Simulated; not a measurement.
# From PBE to G0W0: P (honeycomb bilayer)

Aim: the quasiparticle gap of P (honeycomb bilayer), starting from PBE.

Main program and level: unnamed code; PBE, then G0W0 on it, plane waves, PAW.

**1. Starting point**

The cell holds 4 atoms: 4 P. Cell: a = 3.280 Å, b = 3.280 Å, c = 38.800 Å, α = 90.0°, β = 90.0°, γ = 120.0°. Regions: layer 1 (P-hc), 2 atoms (2 P); layer 2 (P-hc), 2 atoms (2 P). Vacuum lies along c.

The start is a generated structure, not a measured one. At the settings of the band run the largest force is still 0.10 eV/Å. The Coulomb interaction is cut off across the vacuum.

**2. Relaxing the structure**

The structure is relaxed first.

This step: DFT, PBE-D3(BJ), plane waves, PAW; PAW set soft_1.

Contents of input.yaml:

```yaml
crystal:
  lattice:
    - [3.28, 0.0, 0.0]
    - [-1.64, 2.8405633244, 0.0]
    - [0.0, 0.0, 38.8]
  atoms:
    - { symbol: P, position: [0.3333333333, 0.6666666667, 0.4574742268] }
    - { symbol: P, position: [0.6666666667, 0.3333333333, 0.4255154639] }
    - { symbol: P, position: [0.6666666667, 0.3333333333, 0.5744845361] }
    - { symbol: P, position: [0.0, 0.0, 0.5425257732] }
  periodic: [true, true, false]
kpoints:
  mp_grid: { grid: [9, 9, 1] }
hamiltonian:
  xc: pbe
  dispersion: d3bj
  pseudopotentials: { kind: paw, paw: { folder: soft_1 } }
scf:
  occupations: { method: fermi_dirac, width: 0.02 }
relax:
  f_tol: 0.01
  max_steps: 100
  cell: {}
```

On the command line:

```bash
dft run input.yaml --threads 3 --pin off --max-ram 92160MiB --backend cuda --events-out ev --progress --plain --runs-dir out --devices 1 --max-vram 13GiB
```

Numbers of over 12 decimals in the logs are rounded to 6 here.

The program printed:

```text
GPUs: using 1 of 1 available (devices: 1).
Engine: dft, x86_64-unknown-linux-gnu
Pseudopotentials: kind: paw
Pseudopotential: P, paw, valence charge 5, recommended cutoff 420 eV (normal), soft_1/P.paw
Functional definition: PBE
  parameter kappa = 0.804
  parameter beta = 0.066725
  exchange = pbe_x(kappa = kappa, mu = beta*pi^2/3)
  correlation = pbe_c(beta = beta)
device memory: the entry about to start is reckoned to put 1.4 GiB on a device that reports 48.5 GiB free (of which the cap on the GPU budget leaves the run 13.0 GiB)
GPU FFT provider: cuFFT
GPU libraries: cuBLAS 13.8.2, cuFFT 12.4.0, cuSOLVER 12.3.4
Crystal: 4 atoms, lattice volume = 361.501 Å³
Basis set: ecut = 420 eV, 7185 PW (Γ), exchange–correlation on 48×48×540 points (8 copies of the dense FFT grid, shifted against one another)
Bands: 14, of which v1, the nominal top of the filled ones, is band 10 counted from 1 (9 counted from 0)
Symmetry: 12 space group operations
Space group: P-3m1 (ITA 164), of the structure as read, at distance tolerance 7.1e-5 Å
k-points: 12 of 81
Non-local potential: P, projectors of the file, l = 0: 2, l = 1: 2, l = 2: 1
PAW form: soft (Blöchl's): semilocal exchange-correlation on the pseudo side does not see the compensation charge
PAW one-centre angular grid: P, 110 points (default); XC on 64 Gauss nodes
Initial density: superposition of atomic densities (neutral atoms: chi_scale 0, normalization atom)
Initial wavefunctions: pseudopotential atomic-orbital guess
GPU buffer pool allocated for 155520 grid points (all kernels)
GPU transforms: local potential and band sums: pruned to the plane-wave sphere, on 24×24×270
Functional: x = pbe(κ = 0.804, μ = 0.219515), c = pbe(β = 0.066725)
SCF iter   1: F=—  HF=-3023.824227 eV  |F-HF|=—  |Δ(HF+E_count)|=         —  Δρ=1.77e-2  dr2=8.38e-1  ethr=3.10e-3  ⟨swp⟩=15.7  Hψ=2026  notcnv=0
preconditioner: auto → Resta (q_TF=auto, 1.684 Å⁻¹)  ε∞=2.0  [insulator: Δε(μ)=1.173 eV  Ē_g=8.861 eV  σ=0.020 eV  W_gap=1.00  n_scr=20 (ndim 8)  ℏωp=8.7 eV  f_vac=0.729  D(μ)=0.00/eV (n_scr^D=0)  ε∞_Penn≈2.0  vacuum switching on, ρ_ref=5.7e-3 e/Å³]
SCF iter   2: F=—  HF=-3023.666310 eV  |F-HF|=—  |Δ(HF+E_count)|=   1.58e-1  Δρ=9.14e-3  dr2=2.18e-1  ethr=3.10e-3  ⟨swp⟩=1.1  Hψ=274  notcnv=0
SCF iter   3: F=—  HF=-3023.638460 eV  |F-HF|=—  |Δ(HF+E_count)|=   2.78e-2  Δρ=1.47e-3  dr2=4.02e-2  ethr=1.09e-3  ⟨swp⟩=3.4  Hψ=386  notcnv=0
SCF iter   4: F=—  HF=-3023.632297 eV  |F-HF|=—  |Δ(HF+E_count)|=   6.16e-3  Δρ=8.52e-4  dr2=2.99e-3  ethr=2.01e-4  ⟨swp⟩=3.6  Hψ=381  notcnv=0
SCF iter   5: F=—  HF=-3023.634305 eV  |F-HF|=—  |Δ(HF+E_count)|=   2.01e-3  Δρ=1.01e-3  dr2=6.11e-3  ethr=1.49e-5  ⟨swp⟩=4.2  Hψ=502  notcnv=0  defer=1
SCF iter   6: F=—  HF=-3023.631927 eV  |F-HF|=—  |Δ(HF+E_count)|=   2.38e-3  Δρ=9.11e-5  dr2=9.94e-5  ethr=1.49e-5  ⟨swp⟩=3.4  Hψ=496  notcnv=0
SCF iter   7: F=—  HF=-3023.631931 eV  |F-HF|=—  |Δ(HF+E_count)|=   4.41e-6  Δρ=2.34e-5  dr2=8.61e-6  ethr=4.97e-7  ⟨swp⟩=3.8  Hψ=443  notcnv=0
SCF iter   8: F=-3023.631930 eV  HF=-3023.631930 eV  |F-HF|=3.85e-9  |Δ(HF+E_count)|=   1.26e-6  Δρ=3.32e-6  dr2=4.66e-8  ethr=5.00e-10  ⟨swp⟩=6.6  Hψ=1147  notcnv=0
SCF 1 converged in 8 iterations: F = -3023.631930 eV  dr2 = 4.66e-8
  greatest PAW one-centre occupation: 0.817 electrons in one spin orbital (limit 2), on the P atom at site 3 (counted from 0), in its partial waves of l = 0
relax step   1: F+E_penalty+E_count = -3023.63192976 eV  Δ(F+E_penalty+E_count) = +0.000e0 eV  max|allowed force component| = 3.941e-2 eV/Å  Δτ_max = 0.0000 Å  P = -1.151 N/m  Ω = 361.501 Å³  fix = [c, alpha, beta]  reactions: c -0.000 N/m  (8 SCF iters, dr2 threshold 1.00e-7 eV, accepted)
[...]
relax step   2: F+E_penalty+E_count = -3023.63447664 eV  Δ(F+E_penalty+E_count) = -2.547e-3 eV  max|allowed force component| = 1.644e-1 eV/Å  Δτ_max = 0.0220 Å  P = -0.180 N/m  Ω = 356.962 Å³  energy of the carried Pulay correction = +3.825e-5 eV  fix = [c, alpha, beta]  reactions: c -0.000 N/m  (6 SCF iters, dr2 threshold 4.00e-7 eV, accepted)
[...]
relax step   3: F+E_penalty+E_count = -3023.63634791 eV  Δ(F+E_penalty+E_count) = -1.871e-3 eV  max|allowed force component| = 5.593e-3 eV/Å  Δτ_max = 0.0445 Å  P = +0.033 N/m  Ω = 356.457 Å³  energy of the carried Pulay correction = +4.254e-5 eV  fix = [c, alpha, beta]  reactions: c +0.000 N/m  (6 SCF iters, dr2 threshold 4.00e-7 eV, accepted)
[...]
relax step   4: F+E_penalty+E_count = -3023.63630829 eV  Δ(F+E_penalty+E_count) = +3.962e-5 eV  max|allowed force component| = 5.619e-3 eV/Å  Δτ_max = 0.0000 Å  P = +0.031 N/m  Ω = 356.457 Å³  fix = [c, alpha, beta]  reactions: c +0.000 N/m  stress off target by 3.13e-2 N/m on what of the cell is left free  SCF on the basis re-selected at this cell (its energy is not comparable with the rows above)  (6 SCF iters)
basis re-selected at this cell: Δ(F+E_penalty+E_count) = +3.962e-5 eV, ΔP = -0.001 N/m vs the last step (what re-selecting the basis moved, of the pressure what is left beyond the Pulay correction that the steps carried, after the strain that the cell walked since its last selection, with what the two solves' SCF thresholds leave and, on support functions, any second-order correction that the steps lacked; it is no m [...]
SCF converged after 6 iterations
Free energy (F): -3023.636308 eV
Harris-Foulkes:  -3023.636308 eV  (|F-HF|=1.82e-11)
Internal energy: -3023.636308 eV  (E = F + TS)
E sigma→0 (E₀):  -3023.636308 eV
Fermi energy:    -5.023064 eV
--- Per-component energies (eV) ---
  E_band       = -228.450308
  E_kinetic    = 271.956920
  E_local      = -27460.910279  (includes V_loc(G=0)·N_el)
  E_nonlocal   = 130.831849
  E_hartree    = 13551.043455
  E_xc         = -289.742541
  E_vxc        = -241.541231  (∫ρ·V_xc dr)
  E_paw        = -2232.692467  (= ΣΔE_a)
  E_vpaw       = -30.874533  (= ΣTr[D̂ρ^β])
  E_aug_tail   = -0.000001  (compensation charges beyond the density's cutoff)
  E_ewald      = 13006.936245
  E_disp       = -1.059489  (pairwise vdW)
  E_smearing   = -0.000000  (= −TS)
  E_closure    = 0.000000  (closes the sum)
  Σ components = -3023.636308   (vs F -3023.636308, Δ=0.00e0)
--- Forces (eV/Å), atoms counted from 1 ---
  atom   1  P      0.00000000    -0.00000000     0.00561925
  atom   2  P      0.00000000     0.00000000    -0.00292936
  atom   3  P      0.00000000    -0.00000000     0.00292936
  atom   4  P      0.00000000     0.00000000    -0.00561925
  max |Σ_I F_I| component: 3.70e-17 eV/Å
--- 2D stress c σ (N/m, compression-positive) ---
        0.031255      -0.000000       0.000000
       -0.000000       0.031255      -0.000000
        0.000000      -0.000000       0.000000
  P = ½ c Tr σ = 0.0313 N/m
--- Band table (eV; the first three rows and the last of 12) ---
  k-point 0: bands = [... 6 lower, -6.2515, -6.2478, -6.2478, -5.7854, -2.2627, -2.2627, -2.2561, -2.1734]
  k-point 1: bands = [... 6 lower, -7.1467, -6.6866, -6.6591, -5.7038, -2.7699, -2.6829, -1.7360, -1.6288]
  k-point 2: bands = [... 6 lower, -7.4592, -7.4205, -6.8190, -5.6710, -3.6841, -3.6334, -1.0045, -1.0006]
  k-point 11: bands = [... 6 lower, -8.0312, -8.0020, -8.0020, -7.8414, -4.0566, -4.0566, -1.3398, -0.6589]
--- Relaxed structure (3 steps of the walk, 3 accepted, 1 SCFs on fresh bases) ---
  F+E_penalty+E_count = -3023.63630829 eV   max|allowed force component| = 5.619e-3 eV/Å   (the final SCF, on the basis selected at the relaxed cell)
  cell:  # Å, volume = 356.4571 Å³
    - [3.257035, 0.0, 0]
    - [-1.628518, 2.820675, 0]
    - [0, 0, 38.8]
  atoms:
    - { symbol: P, position: [0.333333, 0.666667, 0.456894] }
    - { symbol: P, position: [0.666667, 0.333333, 0.424863] }
    - { symbol: P, position: [0.666667, 0.333333, 0.575137] }
    - { symbol: P, position: [3.1925123328453938e-18, 1.3877787809430044e-17, 0.543106] }
```

It took 9.3 s on 1 × NVIDIA H100 80GB HBM3 (shared by 6 runs) with 3 threads of AMD EPYC 7R13 (Zen 3), shared host; peak memory 0.97 GiB.

Relaxation path:

| step | energy less that of the first step (eV) | largest force component (eV/Å) | volume (Å³) |
| --- | --- | --- | --- |
| 1 | 0.0000 | 0.0394 | 361.50 |
| 2 | -0.0025 | 0.1644 | 356.96 |
| 3 | -0.0044 | 0.0056 | 356.46 |
| 4* | -0.0044 | 0.0056 | 356.46 |

Relaxation steps marked * repeat the geometry before them on a plane-wave basis chosen anew for their cell, so energy and pressure can jump there.

Forces are held to the 12 operations that the run works with; a distortion that breaks them can't arise in this run.

| cell as run | before | after | change |
| --- | --- | --- | --- |
| a (Å) | 3.280 | 3.257 | -0.7 % |
| b (Å) | 3.280 | 3.257 | -0.7 % |

The atoms that moved most (Å, along periodic axes as changes of fractional coordinates times the final cell, across vacuum about the mean position):

| atom | dx | dy | dz | length |
| --- | --- | --- | --- | --- |
| P2 | 0.000 | 0.000 | -0.025 | 0.025 |
| P3 | 0.000 | 0.000 | 0.025 | 0.025 |
| P1 | 0.000 | 0.000 | -0.023 | 0.023 |
| P4 | 0.000 | 0.000 | 0.023 | 0.023 |

The relaxed structure:

```xyz
4
Lattice="3.2570 0.0000 0.0000 -1.6285 2.8207 0.0000 0.0000 0.0000 38.8000" Properties=species:S:1:pos:R:3
P     0.0000    1.8805   17.7275
P     1.6285    0.9402   16.4847
P     1.6285    0.9402   22.3153
P     0.0000    0.0000   21.0725
```

The program's warnings for this run: band table not solved further.

**3. Bands along the symmetry lines**

Levels along a band path and on the mesh show where this functional puts the band edges.

This step: DFT, PBE, plane waves, PAW; PAW set soft_1.

The cell differs from the one that the last finished run ended in (c 38.800 → 34.900 Å).

Contents of input.yaml:

```yaml
crystal:
  lattice:
    - [3.2570351204, 0.0, 0.0]
    - [-1.6285175602, 2.8206751553, 0.0]
    - [0.0, 0.0, 34.9]
  atoms:
    - { symbol: P, position: [0.3333333333, 0.6666666667, 0.4520772583] }
    - { symbol: P, position: [0.6666666667, 0.3333333333, 0.4164669855] }
    - { symbol: P, position: [0.6666666667, 0.3333333333, 0.5835330145] }
    - { symbol: P, position: [0.0, 0.0, 0.5479227417] }
  periodic: [true, true, false]
kpoints:
  mp_grid: { grid: [6, 6, 1] }
  band_path:
    path:
      - [0, 0, 0]
      - [0.5, 0, 0]
      - [0.3333333333333, 0.3333333333333, 0]
      - [0, 0, 0]
    npoints: 10
hamiltonian:
  xc: pbe
  pseudopotentials: { kind: paw, paw: { folder: soft_1 } }
scf:
  occupations: { method: fermi_dirac, width: 0.02 }
  n_extra_bands: 5
output:
  eigenvalues: true
  forces: true
  stress: true
  write_density: true
  write_potential: true
  elf: true
  volumetric_format: npy
```

The program printed:

```text
[...]
GPUs: using 1 of 1 available (devices: 1).
[...]
GPU FFT provider: cuFFT
GPU libraries: cuBLAS 13.8.2, cuFFT 12.4.0, cuSOLVER 12.3.4
Crystal: 4 atoms, lattice volume = 320.628 Å³
Basis set: ecut = 420 eV, 6381 PW (Γ), exchange–correlation on 48×48×480 points (8 copies of the dense FFT grid, shifted against one another)
Bands: 15, of which v1, the nominal top of the filled ones, is band 10 counted from 1 (9 counted from 0)
Symmetry: 12 space group operations
[...]
k-points: 7 of 36
[...]
GPU buffer pool allocated for 138240 grid points (all kernels)
[...]
SCF iter   1: F=—  HF=-3022.735599 eV  |F-HF|=—  |Δ(HF+E_count)|=         —  Δρ=1.91e-2  dr2=8.79e-1  ethr=3.10e-3  ⟨swp⟩=16.0  Hψ=1329  notcnv=0
[...]
SCF iter  10: F=-3022.528814 eV  HF=-3022.528814 eV  |F-HF|=3.79e-8  |Δ(HF+E_count)|=   5.40e-8  Δρ=2.62e-6  dr2=4.85e-8  ethr=5.00e-10  ⟨swp⟩=24.9  Hψ=1319  notcnv=0
SCF 1 converged in 10 iterations: F = -3022.528814 eV  dr2 = 4.85e-8
[...]
NSCF: frozen V_eff on 31 k-points, pencils in batches of 32, up to order 68
SCF converged after 10 iterations
Free energy (F): -3022.528814 eV
[...]
Internal energy: -3022.528814 eV  (E = F + TS)
E sigma→0 (E₀):  -3022.528814 eV
Fermi energy:    -5.030250 eV
[...]
--- Forces (eV/Å), atoms counted from 1 ---
  atom   1  P      0.00000000    -0.00000000    -0.09965915
  atom   2  P      0.00000000     0.00000000    -0.04008359
  atom   3  P      0.00000000    -0.00000000     0.04008359
  atom   4  P     -0.00000000     0.00000000     0.09965915
  max |Σ_I F_I| component: 1.39e-17 eV/Å
--- 2D stress c σ (N/m, compression-positive) ---
        2.241838       0.000000       0.000000
        0.000000       2.241838       0.000000
        0.000000       0.000000       0.000000
  P = ½ c Tr σ = 2.2418 N/m
--- Band table (eV; the first three rows and the last of 7) ---
  k-point 0: bands = [... 6 lower, -6.2425, -6.2388, -6.2388, -5.7799, -2.2557, -2.2557, -2.2480, -2.1652, ... 1 higher]
  k-point 1: bands = [... 6 lower, -7.0634, -7.0289, -6.9921, -5.6465, -3.2161, -3.1645, -1.3052 (-1.3052°), -1.1678, ... 1 higher]
  k-point 2: bands = [... 6 lower, -8.0827, -8.0398, -6.7847, -6.1886, -4.4141, -3.9723, -2.4184, -1.6336, ... 1 higher]
  k-point 6: bands = [... 6 lower, -8.0246, -7.9959, -7.9959, -7.8347, -4.0508, -4.0508, -1.3349, -0.6537, ... 1 higher]
  ° read free of the cell's end (the report's vacuum.weakly_bound_levels)
```

Elapsed: 5.4 s, on 1 × NVIDIA H100 80GB HBM3 (shared by 6 runs) with 3 threads; peak memory 0.97 GiB; 5.4 s of CPU time.

Numbers from this step:

- filled bands: 10
- gap: 1.181 eV
- valence top at: k = (0.133, 0.133, 0.000)
- conduction bottom at: k = (0.350, 0.000, 0.000)
- least direct gap: 1.698 eV
- cell height: 34.9 Å
- thickness between outer atoms: 5.831 Å
- ionisation potential (top face): 5.630 eV
- electron affinity (top face): 4.449 eV

Over mesh and path the gap is 1.181 eV, from k = (0.133, 0.133, 0.000) to k = (0.350, 0.000, 0.000). The least direct gap found is 1.698 eV, at k = (0.300, 0.000, 0.000). On the 6×6×1 mesh alone the same run gives 1.232 eV, so that mesh misses an edge of PBE: 1.232 − 1.181 = +0.051 eV.

Electronic bands along the path, in eV, zero at the top of the highest nominally filled band:

| point | band 7 | band 8 | band 9 | band 10 | band 11 | band 12 | band 13 | band 14 |
| --- | --- | --- | --- | --- | --- | --- | --- | --- |
| Γ | -0.61 | -0.61 | -0.61 | -0.15 | 3.37 | 3.37 | 3.38 | 3.46 |
| halfway | -2.00 | -1.96 | -1.11 | -0.10 | 1.71 | 1.85 | 4.25 | 4.72 |
| M | -2.83 | -2.79 | -2.27 | -1.62 | 1.38 | 1.57 | 2.37 | 3.53 |
| halfway | -3.15 | -3.13 | -2.12 | -1.62 | 2.00 | 2.80 | 3.61 | 3.76 |
| K | -2.39 | -2.37 | -2.37 | -2.20 | 1.58 | 1.58 | 4.30 | 4.98 |
| halfway | -3.32 | -3.28 | -1.00 | -0.13 | 2.79 | 3.29 | 3.69 | 3.80 |
| Γ | -0.61 | -0.61 | -0.61 | -0.15 | 3.37 | 3.37 | 3.38 | 3.46 |

Electrostatic potential energy in the ca plane at fractional y = 0.333, with atoms of P within 0.2 Å of it. With pseudopotentials it is smooth inside the atoms' cores, unlike the true potential.

Ten even steps from '0' (-53 eV) to '9' (0 eV), each cell a mean:
```
99999999999986457889999999988645799999999999
99999999999972003799999999986100489999999999
99999999999960001799999999985000289999999999
99999999999972003799999999986200489999999999
99999999999987557889999999888656899999999999
99999999999999888778999998878888999999999999
99999999999999988778999998777899999999999999
99999999999999888878999998878888999999999999
```
Columns run along c (16.0 Å, from fractional 0.27 to 0.73 of the cell; values clipped at the 3rd and 97th percentile), rows up along a (3.3 Å). Atoms in or near the plane, at fractional coordinates: P at (0.42, 0.67), P at (0.58, 0.67).

Valence density in the ca plane at fractional y = 0.333, with atoms of P within 0.2 Å of it. It is the smooth field of the valence electrons, not physical close to the nuclei.

Ten even steps from '0' (0.00 e/Å³) to '9' (0.74 e/Å³), each cell a mean:
```
00000000000136787532100001246887520000000000
00000000000269668521000000137867841000000000
00000000000389337521000000136625952000000000
00000000000269678531000000136867841000000000
00000000000135777532100001246776420000000000
00000000000012345553210012455542100000000000
00000000000001234554210013455421100000000000
00000000000012345543200012455543100000000000
```
Columns run along c (16.0 Å, from fractional 0.27 to 0.73 of the cell), rows up along a (3.3 Å). Atoms in or near the plane, at fractional coordinates: P at (0.42, 0.67), P at (0.58, 0.67).

[end of part 1 of 2]

[Paths, hosts, dates, memory and timing lines, banners, echoed tables and standing remarks are left out of the program output.]

[Logs are printed without paths, hosts, clocks, repeated set-up lines and the standing remarks that a program may print on its own settings, such as how far it seeks lower states.]

[Runs of the session that timed out or met a known fault of the program may be left out.]

[Cells called generated may have been cut or substituted from an entry of the Crystallography Open Database or the Materials Project.]

[Hosts, paths, dates, database ids (printed as entryN), source tags and the programs' standing remarks are cut or masked in the printed files.]
